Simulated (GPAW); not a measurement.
Computed results, one entry a study.

```
Ballistic transport through a W chain with one Ti atom in line, from relaxation 
1.0
     9.00000    0.00000    0.00000
     0.00000    9.00000    0.00000
     0.00000    0.00000   38.15240
W Ti
16 1
Direct
  0.50000 0.50000 0.02949
  0.50000 0.50000 0.08846
  0.50000 0.50000 0.14744
  0.50000 0.50000 0.20641
  0.50000 0.50000 0.26538
  0.50000 0.50000 0.32436
  0.50000 0.50000 0.38333
  0.50000 0.50000 0.44164
  0.50000 0.50000 0.55836
  0.50000 0.50000 0.61667
  0.50000 0.50000 0.67564
  0.50000 0.50000 0.73462
  0.50000 0.50000 0.79359
  0.50000 0.50000 0.85256
  0.50000 0.50000 0.91154
  0.50000 0.50000 0.97051
  0.50000 0.50000 0.50000
# method: GPAW LCAO, PAW setups; Landauer transmission from Green's functions with principal layers (ASE), zero bias (and 2 further levels or steps)
# program: GPAW 26.7.0
# settings of one run: DZP basis, PBE, grid spacing 0.2 Å, smearing width 0.1 eV, energies (-2, 2, 0.025) eV, broadening 0.0001 eV, 1×1×2 SCF mesh, 10 k-points along the leads, period 11.25 Å, temperature 300 K, bias (0.1, 0.2, 0.5, 1, 1.5, 2) V
# cost: 7 runs, 23 min in all on 1 thread of Arm Neoverse V2, shared host (the runs of this entry)
# notes: The leads kept an estimated spacing and the cell its length, so the junction may be under some tension or compression. The geometry comes from the orbital basis, which tends to overbind, and kept the symmetry of the start, so a structure of lower symmetry may lie lower. The run had no spin polarisation, so a magnetic state, which chains and small molecules with open shells often have, wasn’t tested. Spin-orbit coupling is left out, which matters for the heavy atoms here. The currents use the zero-bias T(E) throughout, which holds only while the bias is small against the distance to the nearest feature.
# conductance: 4.60 G₀
# transmission at the Fermi level, mean of the spins: 4.61
```

[Logs are printed without paths, hosts, clocks, repeated set-up lines and the standing remarks that a program may print on its own settings, such as how far it seeks lower states.]

[Hosts, paths, dates, database ids (printed as entryN), source tags and the programs' standing remarks are cut or masked in the printed files.]
